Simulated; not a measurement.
# Dielectric response of Na2S (111) films, part 3 of 5

How well do thin antifluorite Na2S (111) films screen a perpendicular field?

Plane-wave DFT, PBE, built-in PAW (the session's first sound run).

So far. Step 8 (Response with the atoms relaxed, 6 atoms, units 2): The induced dipole is that of a conductor 7.71 Å thick. Step 9 (Relaxing the slab, 9 atoms, units 3): The gap is 2.40 eV, with the valence edge 4.01 eV and the conduction edge 1.61 eV under the upper vacuum level.

### Step 10. Atoms held, 9 atoms, units 3, field 0.1 V/Å

Contents of input.yaml:

```yaml
crystal:
  lattice:
    - [4.6244783498, -2.9e-09, 0.0]
    - [-2.3122391724, 4.0049157316, 0.0]
    - [0.0, 0.0, 27.4396769013]
  atoms:
    - { symbol: Na, position: [0.6666666667, 0.3333333333, 0.3300086062] }
    - { symbol: S, position: [0.3333333333, 0.6666666667, 0.3606359805] }
    - { symbol: Na, position: [0.0, 0.0, 0.3966233073] }
    - { symbol: Na, position: [0.3333333333, 0.6666666667, 0.4649482851] }
    - { symbol: S, position: [0.0, 0.0, 0.4999999996] }
    - { symbol: Na, position: [0.6666666667, 0.3333333333, 0.5350517151] }
    - { symbol: Na, position: [0.0, 0.0, 0.6033766931] }
    - { symbol: S, position: [0.6666666667, 0.3333333333, 0.639364019] }
    - { symbol: Na, position: [0.3333333333, 0.6666666667, 0.6699913941] }
kpoints:
  mp_grid: { grid: [6, 6, 1] }
hamiltonian:
  xc: pbe
scf:
  occupations: { method: fixed }
  convergence: { dr2_threshold: 1.0e-10 }
efield:
  axis: 3
  dipole_correction: true
  ramp_position: 0.97
  ramp_width: 0.06
  amplitude: 0.1
output:
  write_potential: true
  write_density: true
  volumetric_format: npy
```

Started as:

```
> dft run input.yaml --threads 8 --pin off --max-ram 12288MiB --backend cpu --events-out ev --progress --plain --runs-dir out
```

Numbers of over 12 decimals in the logs are rounded to 6 here.

Output:

```text
[...]
Crystal: 9 atoms, lattice volume = 508.201 Å³
Basis set: ecut = 420 eV, 10009 PW (Γ)
Bands: 45, of which v1, the nominal top of the filled ones, is band 36 counted from 1 (35 counted from 0)
Symmetry: 6 space group operations
k-points: 7 of 36 (time reversal used)
[...]
k-point 0: bands = [... 32 lower, -1.5688, -1.5688, -1.4236, -1.4236, 0.8389, 1.3318, 1.9687, 2.4227, ... 5 higher]
  k-point 1: bands = [... 32 lower, -1.7314, -1.6248, -1.5985, -1.4763, 1.3260, 1.7429, 2.2943, 2.6932, ... 5 higher]
  k-point 2: bands = [... 32 lower, -1.8481, -1.7362, -1.6163, -1.5781, 2.1232, 2.5668, 2.7624, 3.1586, ... 5 higher]
  k-point 6: bands = [... 32 lower, -2.3049, -1.8536, -1.7948, -1.6070, 3.2677, 3.4303, 3.7368, 3.7912, ... 5 higher]
[key lines of the parts left out:]
SCF converged after 13 iterations
Free energy (F): -11633.859096 eV
Fermi energy:    -1.423567 eV
Dipole field:    D = 0.032462 V/Å  (p = 0.091169 e·Å, saw-weighted, corrected)
```

It took 4.8 s on 8 threads of Arm Neoverse N1, shared host; peak memory 0.97 GiB.

The dipole is 0.0912 e·Å, and the gap on the mesh 2.263 eV.

### Step 11. Atoms held, 9 atoms, units 3, field -0.1 V/Å

input.yaml: that of step 10 with these lines changed.

```diff
@@ -27,3 +27,3 @@
   ramp_width: 0.06
-  amplitude: 0.1
+  amplitude: -0.1
 output:
```

Output:

```text
[...]
Crystal: 9 atoms, lattice volume = 508.201 Å³
Basis set: ecut = 420 eV, 10009 PW (Γ)
Bands: 45, of which v1, the nominal top of the filled ones, is band 36 counted from 1 (35 counted from 0)
Symmetry: 6 space group operations
k-points: 7 of 36 (time reversal used)
[...]
k-point 0: bands = [... 32 lower, -1.5688, -1.5688, -1.4236, -1.4236, 0.8389, 1.3318, 1.9687, 2.4227, ... 5 higher]
  k-point 1: bands = [... 32 lower, -1.7314, -1.6248, -1.5985, -1.4763, 1.3260, 1.7429, 2.2943, 2.6932, ... 5 higher]
  k-point 2: bands = [... 32 lower, -1.8481, -1.7362, -1.6163, -1.5781, 2.1232, 2.5668, 2.7624, 3.1586, ... 5 higher]
  k-point 6: bands = [... 32 lower, -2.3049, -1.8536, -1.7948, -1.6070, 3.2677, 3.4303, 3.7368, 3.7912, ... 5 higher]
[key lines of the parts left out:]
SCF converged after 13 iterations
Free energy (F): -11633.859096 eV
Fermi energy:    -1.423567 eV
Dipole field:    D = -0.032462 V/Å  (p = -0.091169 e·Å, saw-weighted, corrected)
```

It took 4.8 s on 8 threads; peak memory 0.97 GiB; 36 s of CPU time.

The dipole is -0.0912 e·Å, and the gap on the mesh 2.263 eV.

### Step 12. Response with the atoms held, 9 atoms, units 3

This step: plane-wave DFT, PBE, built-in PAW; response to a field along the normal, atoms held.

Local field over the applied field, running mean. From the potentials at -0.1 and 0.1 V/Å; running mean over 3.776 Å, taken twice. Local field over applied field against z:

| z (Å) | local field over applied field |
| --- | --- |
| 5 | 0.965 |
| 6 | 0.889 |
| 7 | 0.751 |
| 8 | 0.573 |
| 9 | 0.411 |
| 10 | 0.308 |
| 11 | 0.270 |
| 12 | 0.271 |
| 13 | 0.277 |
| 14 | 0.278 |
| 15 | 0.274 |
| 16 | 0.268 |
| 17 | 0.284 |
| 18 | 0.358 |
| 19 | 0.496 |
| 20 | 0.675 |
| 21 | 0.835 |
| 22 | 0.939 |
| 23 | 0.971 |

The induced dipole is that of a conductor 8.91 Å thick.

### Step 13. Relaxing in the field, 9 atoms, units 3, field 0.05 V/Å

This step: plane-wave DFT, PBE, built-in PAW.

The same pair of relaxations in the field for this thickness.

input.yaml: that of step 11 with these lines changed.

```diff
@@ -27,3 +27,6 @@
   ramp_width: 0.06
-  amplitude: -0.1
+  amplitude: 0.05
+relax:
+  f_tol: 0.0006
+  max_steps: 70
 output:
```

Output:

```text
[...]
Crystal: 9 atoms, lattice volume = 508.201 Å³
Basis set: ecut = 420 eV, 10009 PW (Γ), exchange–correlation on 64×64×384 points (8 copies of the dense FFT grid, shifted against one another)
Bands: 45, of which v1, the nominal top of the filled ones, is band 36 counted from 1 (35 counted from 0)
Symmetry: 6 space group operations
k-points: 7 of 36 (time reversal used)
[...]
- { symbol: S, position: [0.333333, 0.666667, 0.360457] }
    - { symbol: Na, position: [0, 0, 0.396636] }
    - { symbol: Na, position: [0.333333, 0.666667, 0.464979] }
    - { symbol: S, position: [0, 0, 0.499848] }
    - { symbol: Na, position: [0.666667, 0.333333, 0.535082] }
    - { symbol: Na, position: [0, 0, 0.603424] }
    - { symbol: S, position: [0.666667, 0.333333, 0.639216] }
    - { symbol: Na, position: [0.333333, 0.666667, 0.670188] }
[key lines of the parts left out:]
SCF converged after 6 iterations
Free energy (F): -11633.855956 eV
Fermi energy:    -1.493470 eV
Dipole field:    D = 0.020019 V/Å  (p = 0.056223 e·Å, saw-weighted, corrected)
```

Elapsed: 9.2 s, on 8 threads; peak memory 1 GiB.

Step by step:

| step | energy less that of the first step (eV) | largest force component (eV/Å) |
| --- | --- | --- |
| 1 | 0.0000 | 0.0275 |
| 2 | -0.0003 | 0.0051 |
| 3 | -0.0003 | 0.0003 |

The run keeps the 6 symmetry operations that it works with, so distortions that break them were not tested.

The relaxed structure:

```xyz
9
Lattice="4.6245 0.0000 0.0000 -2.3122 4.0049 0.0000 0.0000 0.0000 27.4397" Properties=species:S:1:pos:R:3
Na    2.3122    1.3350    9.0598
S     0.0000    2.6699    9.8908
Na    0.0000    0.0000   10.8836
Na    0.0000    2.6699   12.7589
S     0.0000    0.0000   13.7157
Na    2.3122    1.3350   14.6825
Na    0.0000    0.0000   16.5577
S     2.3122    1.3350   17.5399
Na    0.0000    2.6699   18.3897
```

The relaxation took 3 steps and lowered the energy by 2.7e-4 eV; the largest force on the free atoms ends at 3.4e-4 eV/Å.

The dipole is 0.0562 e·Å, and the gap on the mesh 2.386 eV.

### Step 14. Relaxing in the field, 9 atoms, units 3, field -0.05 V/Å

The opposite sign, again from the field-free geometry; the difference of the two cancels what relaxes without a field.

input.yaml: that of step 13 with these lines changed.

```diff
@@ -27,3 +27,3 @@
   ramp_width: 0.06
-  amplitude: 0.05
+  amplitude: -0.05
 relax:
```

Output:

```text
[...]
Crystal: 9 atoms, lattice volume = 508.201 Å³
Basis set: ecut = 420 eV, 10009 PW (Γ), exchange–correlation on 64×64×384 points (8 copies of the dense FFT grid, shifted against one another)
Bands: 45, of which v1, the nominal top of the filled ones, is band 36 counted from 1 (35 counted from 0)
Symmetry: 6 space group operations
k-points: 7 of 36 (time reversal used)
[...]
- { symbol: S, position: [0.333333, 0.666667, 0.360784] }
    - { symbol: Na, position: [0, 0, 0.396576] }
    - { symbol: Na, position: [0.333333, 0.666667, 0.464918] }
    - { symbol: S, position: [0, 0, 0.500152] }
    - { symbol: Na, position: [0.666667, 0.333333, 0.535021] }
    - { symbol: Na, position: [0, 0, 0.603364] }
    - { symbol: S, position: [0.666667, 0.333333, 0.639543] }
    - { symbol: Na, position: [0.333333, 0.666667, 0.669829] }
[key lines of the parts left out:]
SCF converged after 6 iterations
Free energy (F): -11633.855956 eV
Fermi energy:    -1.493470 eV
Dipole field:    D = -0.020019 V/Å  (p = -0.056223 e·Å, saw-weighted, corrected)
```

Run time: 9 s. Hardware: 8 threads; peak memory 1 GiB; 67 s of CPU time.

Step by step:

| step | energy less that of the first step (eV) | largest force component (eV/Å) |
| --- | --- | --- |
| 1 | 0.0000 | 0.0275 |
| 2 | -0.0003 | 0.0051 |
| 3 | -0.0003 | 0.0003 |

Forces are held to the 6 operations that the run works with; a distortion that breaks them can't arise in this run.

Final coordinates:

```cif
data_structure
_symmetry_space_group_name_H-M 'P 1'
_symmetry_Int_Tables_number 1
_cell_length_a 4.6245
_cell_length_b 4.6245
_cell_length_c 27.4397
_cell_angle_alpha 90.000
_cell_angle_beta 90.000
_cell_angle_gamma 120.000
_cell_volume 508.20
loop_
_atom_site_label
_atom_site_type_symbol
_atom_site_fract_x
_atom_site_fract_y
_atom_site_fract_z
_atom_site_occupancy
Na1 Na 0.66667 0.33333 0.32981 1
S2 S 0.33333 0.66667 0.36078 1
Na3 Na 0.00000 0.00000 0.39658 1
Na4 Na 0.33333 0.66667 0.46492 1
S5 S 0.00000 0.00000 0.50015 1
Na6 Na 0.66667 0.33333 0.53502 1
Na7 Na 0.00000 0.00000 0.60336 1
S8 S 0.66667 0.33333 0.63954 1
Na9 Na 0.33333 0.66667 0.66983 1
```

The relaxation took 3 steps and lowered the energy by 2.7e-4 eV; the largest force on the free atoms ends at 3.4e-4 eV/Å.

The dipole is -0.0562 e·Å, and the gap on the mesh 2.386 eV.

### Step 15. Response with the atoms relaxed, 9 atoms, units 3

This step: plane-wave DFT, PBE, built-in PAW; response to a field along the normal, atoms relaxed.

Local field over the applied field, running mean. From the potentials at -0.05 and 0.05 V/Å; running mean over 3.776 Å, taken twice. The local field over applied field by z:

| z (Å) | local field over applied field |
| --- | --- |
| 4.5 | 0.979 |
| 5.0 | 0.979 |
| 5.5 | 0.923 |
| 6.0 | 0.826 |
| 6.5 | 0.745 |
| 7.0 | 0.669 |
| 7.5 | 0.561 |
| 8.0 | 0.440 |
| 8.5 | 0.316 |
| 9.0 | 0.199 |
| 9.5 | 0.184 |
| 10.0 | 0.171 |
| 10.5 | 0.134 |
| 11.0 | 0.112 |
| 11.5 | 0.120 |
| 12.0 | 0.134 |
| 12.5 | 0.156 |
| 13.0 | 0.166 |
| 13.5 | 0.150 |
| 14.0 | 0.151 |
| 14.5 | 0.167 |
| 15.0 | 0.152 |
| 15.5 | 0.132 |
| 16.0 | 0.118 |
| 16.5 | 0.113 |
| 17.0 | 0.139 |
| 17.5 | 0.174 |
| 18.0 | 0.184 |
| 18.5 | 0.210 |
| 19.0 | 0.332 |
| 19.5 | 0.455 |
| 20.0 | 0.575 |
| 20.5 | 0.679 |
| 21.0 | 0.754 |
| 21.5 | 0.837 |
| 22.0 | 0.935 |
| 22.5 | 0.980 |
| 23.0 | 0.976 |

The induced dipole is that of a conductor 10.99 Å thick.

### Step 16. Relaxing the slab, 15 atoms, units 5

This step: plane-wave DFT, PBE, built-in PAW.

System of this step: Na2S (111), 5 units. The cell holds 15 atoms: 10 Na and 5 S. Its edges and angles: a = 4.624 Å, b = 4.624 Å, c = 34.991 Å, α = 90.0°, β = 90.0°, γ = 120.0°. It derives from Na2S (antifluorite Na2S). Vacuum lies along c.

The next thickness, treated alike, so that differences show the interior and the faces cancel.

Contents of input.yaml:

```yaml
crystal:
  lattice:
    - [4.62447835, 0.0, 0.0]
    - [-2.31223917, 4.00491573, 0.0]
    - [0.0, 0.0, 34.9914184223]
  atoms:
    - { symbol: Na, position: [0.66666667, 0.33333333, 0.2572059209] }
    - { symbol: S, position: [0.33333333, 0.66666667, 0.2841830408] }
    - { symbol: Na, position: [0.0, 0.0, 0.3111601607] }
    - { symbol: Na, position: [0.33333333, 0.66666667, 0.3651144005] }
    - { symbol: S, position: [0.0, 0.0, 0.3920915204] }
    - { symbol: Na, position: [0.66666667, 0.33333333, 0.4190686403] }
    - { symbol: Na, position: [0.0, 0.0, 0.4730228801] }
    - { symbol: S, position: [0.66666667, 0.33333333, 0.5] }
    - { symbol: Na, position: [0.33333333, 0.66666667, 0.5269771199] }
    - { symbol: Na, position: [0.66666667, 0.33333333, 0.5809313597] }
    - { symbol: S, position: [0.33333333, 0.66666667, 0.6079084796] }
    - { symbol: Na, position: [0.0, 0.0, 0.6348855995] }
    - { symbol: Na, position: [0.33333333, 0.66666667, 0.6888398393] }
    - { symbol: S, position: [0.0, 0.0, 0.7158169592] }
    - { symbol: Na, position: [0.66666667, 0.33333333, 0.7427940791] }
kpoints:
  mp_grid: { grid: [6, 6, 1] }
hamiltonian:
  xc: pbe
scf:
  occupations: { method: fixed }
  convergence: { dr2_threshold: 1.0e-09 }
efield:
  axis: 3
  dipole_correction: true
  ramp_position: 0.97
  ramp_width: 0.06
relax:
  f_tol: 0.003
  max_steps: 100
output:
  eigenvalues: true
  dos: { projected: true, e_range: [-7, 7] }
  write_potential: true
  write_density: true
  volumetric_format: npy
checkpoint:
  write: rel5.run
  compress: false
  write_wavefunctions: false
```

Output:

```text
[...]
Crystal: 15 atoms, lattice volume = 648.064 Å³
Basis set: ecut = 420 eV, 12723 PW (Γ), exchange–correlation on 64×64×480 points (8 copies of the dense FFT grid, shifted against one another)
Bands: 75, of which v1, the nominal top of the filled ones, is band 60 counted from 1 (59 counted from 0)
Symmetry: 6 space group operations
[...]
- { symbol: Na, position: [0.333333, 0.666667, 0.527255] }
    - { symbol: Na, position: [0.666667, 0.333333, 0.581422] }
    - { symbol: S, position: [0.333333, 0.666667, 0.608644] }
    - { symbol: Na, position: [0, 0, 0.636172] }
    - { symbol: Na, position: [0.333333, 0.666667, 0.689737] }
    - { symbol: S, position: [0, 0, 0.717967] }
    - { symbol: Na, position: [0.666667, 0.333333, 0.741982] }
[key lines of the parts left out:]
SCF converged after 7 iterations
Free energy (F): -19390.139499 eV
Fermi energy:    -0.739568 eV
Dipole field:    D = 0.000000 V/Å  (p = 0.000000 e·Å, saw-weighted, corrected)
Work function:   Φ+ = 4.0146 eV   Φ− = 4.0146 eV
```

The job ended after 45 s (8 threads; peak memory 1.6 GiB; 5.8 min of CPU time).

Step by step:

| step | energy less that of the first step (eV) | largest force component (eV/Å) |
| --- | --- | --- |
| 1 | 0.0000 | 0.2399 |
| 2 | -0.0204 | 0.0382 |
| 3 | -0.0211 | 0.0055 |
| 4 | -0.0211 | 0.0037 |
| 5 | -0.0212 | 0.0001 |

Forces are held to the 6 operations that the run works with; a distortion that breaks them can't arise in this run.

The atoms that moved most (Å):

| atom | dx | dy | dz | length |
| --- | --- | --- | --- | --- |
| S2 | 0.000 | 0.000 | -0.075 | 0.075 |
| S14 | 0.000 | 0.000 | 0.075 | 0.075 |
| Na12 | 0.000 | 0.000 | 0.045 | 0.045 |
| Na4 | 0.000 | 0.000 | -0.045 | 0.045 |
| Na13 | 0.000 | 0.000 | 0.031 | 0.031 |
| Na3 | 0.000 | 0.000 | -0.031 | 0.031 |
| Na1 | 0.000 | 0.000 | 0.028 | 0.028 |
| Na15 | 0.000 | 0.000 | -0.028 | 0.028 |

Running mean over 3.776 Å of the planar mean; the ramp of the sawtooth is left out. Electron's electrostatic potential energy less the highest filled level against z:

z (Å), electron's electrostatic potential energy less the highest filled level (eV) and a bar from the least value:
```
        4       4.01 ##############################
        5       4.01 ##############################
        6       3.97 ##############################
        7       3.49 ##########################
        8       1.87 ###############
        9       0.39 #####
       10      -0.25 #
       11      -0.36 
       12      -0.21 #
       13      -0.24 #
       14      -0.24 #
       15      -0.20 #
       16      -0.21 #
       17      -0.23 #
       18      -0.23 #
       19      -0.21 #
       20      -0.20 #
       21      -0.24 #
       22      -0.24 #
       23      -0.21 #
       24      -0.36 
       25      -0.24 #
       26       0.40 #####
       27       1.88 ###############
       28       3.50 ###########################
       29       3.98 ##############################
       30       4.01 ##############################
       31       4.01 ##############################
```

The relaxation took 5 steps and lowered the energy by 0.021 eV; the largest force on the free atoms ends at 1.5e-4 eV/Å.

The gap is 2.42 eV, with the valence edge 4.01 eV and the conduction edge 1.60 eV under the upper vacuum level.

### Step 17. Single point, 15 atoms, units 5, field 0.1 V/Å

Contents of input.yaml:

```yaml
crystal:
  lattice:
    - [4.6244783498, -2.9e-09, 0.0]
    - [-2.3122391724, 4.0049157316, 0.0]
    - [0.0, 0.0, 34.9914184223]
  atoms:
    - { symbol: Na, position: [0.6666666667, 0.3333333333, 0.2580183132] }
    - { symbol: S, position: [0.3333333333, 0.6666666667, 0.2820330718] }
    - { symbol: Na, position: [0.0, 0.0, 0.3102626608] }
    - { symbol: Na, position: [0.3333333333, 0.6666666667, 0.3638277019] }
    - { symbol: S, position: [0.0, 0.0, 0.3913559286] }
    - { symbol: Na, position: [0.6666666667, 0.3333333333, 0.418578365] }
    - { symbol: Na, position: [0.0, 0.0, 0.472745279] }
    - { symbol: S, position: [0.6666666667, 0.3333333333, 0.4999999997] }
    - { symbol: Na, position: [0.3333333333, 0.6666666667, 0.5272547202] }
    - { symbol: Na, position: [0.6666666667, 0.3333333333, 0.5814216329] }
    - { symbol: S, position: [0.3333333333, 0.6666666667, 0.6086440713] }
    - { symbol: Na, position: [0.0, 0.0, 0.6361722994] }
    - { symbol: Na, position: [0.3333333333, 0.6666666667, 0.6897373401] }
    - { symbol: S, position: [0.0, 0.0, 0.7179669277] }
    - { symbol: Na, position: [0.6666666667, 0.3333333333, 0.7419816883] }
kpoints:
  mp_grid: { grid: [6, 6, 1] }
hamiltonian:
  xc: pbe
scf:
  occupations: { method: fixed }
  convergence: { dr2_threshold: 1.0e-10 }
efield:
  axis: 3
  dipole_correction: true
  ramp_position: 0.97
  ramp_width: 0.06
  amplitude: 0.1
output:
  write_potential: true
  write_density: true
  volumetric_format: npy
```

Output:

```text
[...]
Crystal: 15 atoms, lattice volume = 648.064 Å³
Basis set: ecut = 420 eV, 12723 PW (Γ)
Bands: 75, of which v1, the nominal top of the filled ones, is band 60 counted from 1 (59 counted from 0)
Symmetry: 6 space group operations
k-points: 7 of 36 (time reversal used)
[...]
k-point 0: bands = [... 56 lower, -0.6960, -0.6960, -0.5487, -0.5487, 1.5209, 1.9607, 2.3671, 2.7720, ... 11 higher]
  k-point 1: bands = [... 56 lower, -0.8678, -0.7542, -0.7288, -0.6015, 1.9900, 2.5138, 2.7669, 3.1229, ... 11 higher]
  k-point 2: bands = [... 56 lower, -0.9837, -0.8642, -0.7471, -0.7032, 2.7797, 3.3904, 3.4463, 3.5790, ... 11 higher]
  k-point 6: bands = [... 56 lower, -1.1414, -1.0700, -0.9715, -0.7316, 3.9206, 4.1956, 4.2956, 4.3021, ... 11 higher]
[key lines of the parts left out:]
SCF converged after 13 iterations
Free energy (F): -19390.147449 eV
Fermi energy:    -0.548733 eV
Dipole field:    D = 0.040968 V/Å  (p = 0.146723 e·Å, saw-weighted, corrected)
```

It took 12 s on 8 threads; peak memory 1.6 GiB.

The dipole is 0.147 e·Å, and the gap on the mesh 2.070 eV.

### Step 18. Single point, 15 atoms, units 5, field -0.1 V/Å

input.yaml: that of step 17 with these lines changed.

```diff
@@ -33,3 +33,3 @@
   ramp_width: 0.06
-  amplitude: 0.1
+  amplitude: -0.1
 output:
```

Output:

```text
[...]
Crystal: 15 atoms, lattice volume = 648.064 Å³
Basis set: ecut = 420 eV, 12723 PW (Γ)
Bands: 75, of which v1, the nominal top of the filled ones, is band 60 counted from 1 (59 counted from 0)
Symmetry: 6 space group operations
k-points: 7 of 36 (time reversal used)
[...]
k-point 0: bands = [... 56 lower, -0.6959, -0.6959, -0.5488, -0.5488, 1.5210, 1.9607, 2.3672, 2.7721, ... 11 higher]
  k-point 1: bands = [... 56 lower, -0.8678, -0.7542, -0.7288, -0.6015, 1.9902, 2.5138, 2.7669, 3.1230, ... 11 higher]
  k-point 2: bands = [... 56 lower, -0.9837, -0.8642, -0.7471, -0.7033, 2.7799, 3.3904, 3.4461, 3.5790, ... 11 higher]
  k-point 6: bands = [... 56 lower, -1.1414, -1.0700, -0.9715, -0.7316, 3.9206, 4.1956, 4.2956, 4.3021, ... 11 higher]
[key lines of the parts left out:]
SCF converged after 13 iterations
Free energy (F): -19390.147448 eV
Fermi energy:    -0.548765 eV
Dipole field:    D = -0.040966 V/Å  (p = -0.146717 e·Å, saw-weighted, corrected)
```

It took 12 s on 8 threads; peak memory 1.6 GiB.

The dipole is -0.147 e·Å, and the gap on the mesh 2.070 eV.

### Step 19. Response with the atoms held, 15 atoms, units 5

This step: plane-wave DFT, PBE, built-in PAW; response to a field along the normal, atoms held.

Local field over the applied field, running mean. From the potentials at -0.1 and 0.1 V/Å; running mean over 3.776 Å, taken twice. Table of local field over applied field by z:

| z (Å) | local field over applied field |
| --- | --- |
| 5 | 0.964 |
| 6 | 0.885 |
| 7 | 0.746 |
| 8 | 0.568 |
| 9 | 0.407 |
| 10 | 0.307 |
| 11 | 0.270 |
| 12 | 0.272 |
| 13 | 0.279 |
| 14 | 0.283 |
| 15 | 0.285 |
| 16 | 0.286 |
| 17 | 0.286 |
| 18 | 0.286 |
| 19 | 0.286 |
| 20 | 0.285 |
| 21 | 0.283 |
| 22 | 0.279 |
| 23 | 0.272 |
| 24 | 0.270 |
| 25 | 0.307 |
| 26 | 0.409 |
| 27 | 0.569 |
| 28 | 0.748 |
| 29 | 0.886 |
| 30 | 0.964 |

The induced dipole is that of a conductor 14.33 Å thick.

[end of part 3 of 5]

[Logs are printed without paths, hosts, clocks, repeated set-up lines and the standing remarks that a program may print on its own settings, such as how far it seeks lower states.]

[Hosts, paths, dates, database ids (printed as entryN), source tags and the programs' standing remarks are cut or masked in the printed files.]

[Maps of the electrostatic potential energy from the program leave out the sawtooth potential of an applied field or a dipole correction, so their vacuum need not be flat; planar profiles and work functions include it.]
